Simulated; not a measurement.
# AlP monolayer: optical mode 2 E' against strain, fitted and tested on a withheld row

System: AlP monolayer, 1 Al and 1 P in the cell. From the study “AlP monolayer: modes against biaxial strain in the plane of the sheet”.

Method: DFT PBE, scalar-relativistic, plane waves, PAW; PAW set soft_1. Settings shared by all rows: cutoff 420 eV, 9×9×1 k-mesh. These are harmonic frequencies at zero temperature: anharmonic shifts, linewidths and thermal expansion are left out. The starting cell was built on a prototype and not taken from a measurement. Only the zone centre was solved, so an instability at another wavevector cannot show here. In a sheet the LO-TO splitting vanishes at the zone centre, so no such term is missing here.

Optical modes are counted from below at rest and tracked from member to member by their patterns, and modes that stay within 0.3 cm⁻¹ of each other stand once; labels, where given, are those at rest; imaginary frequencies occur in the series; the cell is clamped and the atoms are relaxed.

The table, with one value held back:

```
strain (%)  optical mode 2 E' (cm⁻¹)
        -3                     593.8
        -2                     569.7
        -1                     546.4
         0                     523.8
         1                     502.0
         2                     480.7
         3                     460.1
         4                     440.1
         5                         ?
```

**Question.** Fit the rows given and predict the optical mode 2 E' at strain = 5 %.

**Law.** A mode that keeps its pattern shifts smoothly with strain, linearly at first; a cubic holds the slope and its change. In symbols, ω = c0 + c1 x + c2 x² + c3 x³, x in %, with optical mode 2 E' in cm⁻¹.

**Fit.** Least squares on 8 rows gives c0 = 523.824, c1 = -22.22, c2 = 0.34794 and c3 = -0.0065657.

```
strain (%)  computed     fit  computed − fit
        -3     593.8  593.79            0.01
        -2     569.7  569.71           -0.01
        -1     546.4  546.40            0.00
         0     523.8  523.82           -0.02
         1     502.0  501.95            0.05
         2     480.7  480.72           -0.02
         3     460.1  460.12           -0.02
         4     440.1  440.09            0.01
```

At zero strain the mode shifts by -22.2 cm⁻¹, or -4.24 %, for each percent of strain.

**Prediction.** At strain = 5 % the law predicts 420.60 cm⁻¹. The computed value is 420.7 cm⁻¹, 0.10 above the prediction (under 0.1 % of it). The row lies beyond the fitted rows, so this is an extrapolation. The miss is 4.1 times the rms residual of the fit, 0.02.

Measured cost of this study's runs, whether or not they are used above (PBE, AlP, 2 atoms, k-mesh 9×9×1, cutoff 420 eV), all on 4 threads of Arm Neoverse V2, shared host:

| run | runs | wall time |
| --- | --- | --- |
| cell relaxation | 2 | 3.9 to 8.7 s each |
| DFPT phonons | 9 | 7 to 7.7 s each |
| SCF | 8 | 1 to 1.1 s each |

[Logs are printed without paths, hosts, clocks, repeated set-up lines and the standing remarks that a program may print on its own settings, such as how far it seeks lower states.]

[Hosts, paths, dates, database ids (printed as entryN), source tags and the programs' standing remarks are cut or masked in the printed files.]
